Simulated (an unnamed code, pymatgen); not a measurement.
**Powder patterns of ZnCr2P2 with pymatgen**

Wanted: positions, intensities and indices of the lines of ZnCr2P2. The structure is made up (other elements in a known structure type) and was relaxed with DFT (PBEsol) in that symmetry; it need not be stable.

Library: pymatgen 2026.9.24; kinematic powder X-ray diffraction, neutral independent atoms without anomalous dispersion, Lorentz-polarisation factor of an unpolarised beam without monochromator.

## Run 1: Cu Kα (mean) X-rays, λ = 1.54184 Å

Contents of POSCAR:

```
sample
1.0
    3.8975427900     0.0000000000     0.0000000000
    0.0000000000     3.8975427900     0.0000000000
    0.0000000000     0.0000000000     8.8218463100
Zn Cr P
2 4 4
Direct
0.00000000 0.00000000 0.00000000
0.50000000 0.50000000 0.50000000
0.50000000 0.00000000 0.25000000
0.00000000 0.50000000 0.25000000
0.00000000 0.50000000 0.75000000
0.50000000 0.00000000 0.75000000
0.00000000 0.00000000 0.37715000
0.50000000 0.50000000 0.12285000
0.50000000 0.50000000 0.87715000
0.00000000 0.00000000 0.62285000
```

Contents of run.py:

```python
from pymatgen.analysis.diffraction.xrd import XRDCalculator
from pymatgen.core import Structure

s = Structure.from_file("POSCAR")
print(s.composition.formula, "|", len(s), "sites | density %.3f g/cm^3" % s.density)
calc = XRDCalculator(wavelength="CuKa", debye_waller_factors={"Zn": 1.01, "Cr": 1.45, "P": 1.72})
pat = calc.get_pattern(s, two_theta_range=(5, 110))
rows = sorted(zip(pat.y, pat.x, pat.d_hkls, pat.hkls), key=lambda r: -r[0])[:25]
print("the strongest lines\n     I   2theta       d  hkl")
for i, tt, d, hkls in rows:
    print("%6.1f %8.3f %7.4f  " % (i, tt, d) + " ".join("(" + " ".join(map(str, h["hkl"])) + ")x%d" % h["multiplicity"] for h in hkls))
```

```console
$ python run.py
```

```text
Zn2 Cr4 P4 | 10 sites | density 5.733 g/cm^3
the strongest lines
     I   2theta       d  hkl
 100.0   38.518  2.3373  (1 1 2)x8
  45.8   46.606  1.9488  (2 0 0)x4
  39.6   38.345  2.3474  (1 0 3)x8
  15.3   61.881  1.4994  (2 1 3)x16
  13.6   81.000  1.1870  (3 1 2)x16
  11.3   68.036  1.3780  (2 2 0)x4
  10.9   57.322  1.6073  (1 0 5)x8
   9.3   72.922  1.2972  (1 1 6)x8
   9.1   40.920  2.2055  (0 0 4)x2
   7.8   53.192  1.7220  (1 1 4)x8
   7.5   76.883  1.2400  (2 1 5)x16
   7.4   63.727  1.4604  (2 0 4)x8
   7.1   24.977  3.5651  (1 0 1)x8
   6.2   20.131  4.4109  (0 0 2)x2
   5.9  109.409  0.9445  (3 1 6)x16
   5.8  106.886  0.9597  (2 0 8)x8
   3.4   98.898  1.0146  (3 2 3)x16
   3.0  104.593  0.9744  (4 0 0)x4
   2.9   80.891  1.1884  (3 0 3)x8
   2.8   82.550  1.1686  (2 2 4)x8
   2.2   88.710  1.1027  (0 0 8)x2
   2.1   53.595  1.7100  (2 1 1)x16
   2.0   94.936  1.0462  (3 0 5)x8
   1.9   91.538  1.0759  (3 1 4)x16
   1.6   32.488  2.7560  (1 1 0)x4
```

Run time: 1.2 s on 4 threads of Intel(R) Xeon(R) 6975P-C (Granite Rapids), on a shared host, peak memory 0.17 GiB.

25 lines are printed; the strongest is 112 at 38.52° (d = 2.337 Å).

## Run 2

Contents of sample.cif:

```cif
data_sample
_cell_length_a 3.89754
_cell_length_b 3.89754
_cell_length_c 8.82185
_cell_angle_alpha 90.0000
_cell_angle_beta 90.0000
_cell_angle_gamma 90.0000
_space_group_name_H-M_alt 'I4/mmm'
_space_group_IT_number 139
loop_
_space_group_symop_operation_xyz
  'x,y,z'
  '-x,-y,-z'
  '-y,x,z'
  'y,-x,-z'
  '-x,-y,z'
  'x,y,-z'
  'y,-x,z'
  '-y,x,-z'
  'x,-y,-z'
  '-x,y,z'
  '-y,-x,-z'
  'y,x,z'
  '-x,y,-z'
  'x,-y,z'
  'y,x,-z'
  '-y,-x,z'
  'x+1/2,y+1/2,z+1/2'
  '-x+1/2,-y+1/2,-z+1/2'
  '-y+1/2,x+1/2,z+1/2'
  'y+1/2,-x+1/2,-z+1/2'
  '-x+1/2,-y+1/2,z+1/2'
  'x+1/2,y+1/2,-z+1/2'
  'y+1/2,-x+1/2,z+1/2'
  '-y+1/2,x+1/2,-z+1/2'
  'x+1/2,-y+1/2,-z+1/2'
  '-x+1/2,y+1/2,z+1/2'
  '-y+1/2,-x+1/2,-z+1/2'
  'y+1/2,x+1/2,z+1/2'
  '-x+1/2,y+1/2,-z+1/2'
  'x+1/2,-y+1/2,z+1/2'
  'y+1/2,x+1/2,-z+1/2'
  '-y+1/2,-x+1/2,z+1/2'
loop_
_atom_site_label
_atom_site_type_symbol
_atom_site_fract_x
_atom_site_fract_y
_atom_site_fract_z
_atom_site_occupancy
  Zn1 Zn 0.000000 0.000000 0.000000 1
  Cr1 Cr 0.500000 0.000000 0.250000 1
  P1 P 0.000000 0.000000 0.37715 1
```

run.py:

```python
from pymatgen.analysis.diffraction.xrd import XRDCalculator
from pymatgen.core import Structure

s = Structure.from_file("sample.cif")
print(s.composition.formula, "|", len(s), "sites | density %.3f g/cm^3" % s.density)
calc = XRDCalculator(wavelength=0.4592, debye_waller_factors={"Zn": -2.0, "Cr": -2.0, "P": -2.0})
pat = calc.get_pattern(s, two_theta_range=(0, 25))
print("two_theta,d_spacing,intensity,reflections")
for tt, d, i, hkls in zip(pat.x, pat.d_hkls, pat.y, pat.hkls):
    if i < 1:
        continue
    print(f"{tt:.3f},{d:.4f},{i:.2f}," + " ".join("(" + " ".join(map(str, h["hkl"])) + ")x%d" % h["multiplicity"] for h in hkls))
```

```console
$ python run.py
```

```text
Zn2 Cr4 P4 | 10 sites | density 5.733 g/cm^3
two_theta,d_spacing,intensity,reflections
5.967,4.4109,4.63,(0 0 2)x2
7.385,3.5651,5.22,(1 0 1)x8
9.558,2.7560,1.40,(1 1 0)x4
11.226,2.3474,39.40,(1 0 3)x8
11.275,2.3373,100.00,(1 1 2)x8
11.951,2.2055,9.38,(0 0 4)x2
13.532,1.9488,56.07,(2 0 0)x4
14.801,1.7826,1.55,(2 0 2)x8
15.325,1.7220,12.54,(1 1 4)x8
15.433,1.7100,2.51,(2 1 1)x16
16.425,1.6073,17.35,(1 0 5)x8
17.616,1.4994,27.42,(2 1 3)x16
18.091,1.4604,13.25,(2 0 4)x8
19.183,1.3780,24.56,(2 2 0)x4
20.389,1.2972,22.08,(1 1 6)x8
21.341,1.2400,19.87,(2 1 5)x16
22.280,1.1884,8.43,(3 0 3)x8
22.305,1.1870,39.04,(3 1 2)x16
22.661,1.1686,7.43,(2 2 4)x8
24.035,1.1027,7.66,(0 0 8)x2
24.644,1.0759,9.07,(3 1 4)x16
```

Time and hardware: 1.1 s on 4 threads of Intel(R) Xeon(R) 6975P-C (Granite Rapids) (shared host), peak memory 0.17 GiB.

What went wrong?

The fault: negative Debye-Waller factor. A negative B lifts high-angle lines and has no physical meaning; in a refinement it flags absorption or a wrong atom type. This output isn't the pattern of the compound under the conditions meant.

**Reading.** The cell of run 1 is tetragonal, I4/mmm. All indices obey h+k+l=2n, so the lattice is body-centred (I). The space group sets no further condition on zones or rows. Absences alone leave I4, I-4, I4/m, I422, I4mm, I-4m2, I-42m and I4/mmm; intensities must choose among them.

[Logs are printed without paths, hosts, clocks, repeated set-up lines and the standing remarks that a program may print on its own settings, such as how far it seeks lower states.]

[A formula made up here can match a known compound.]
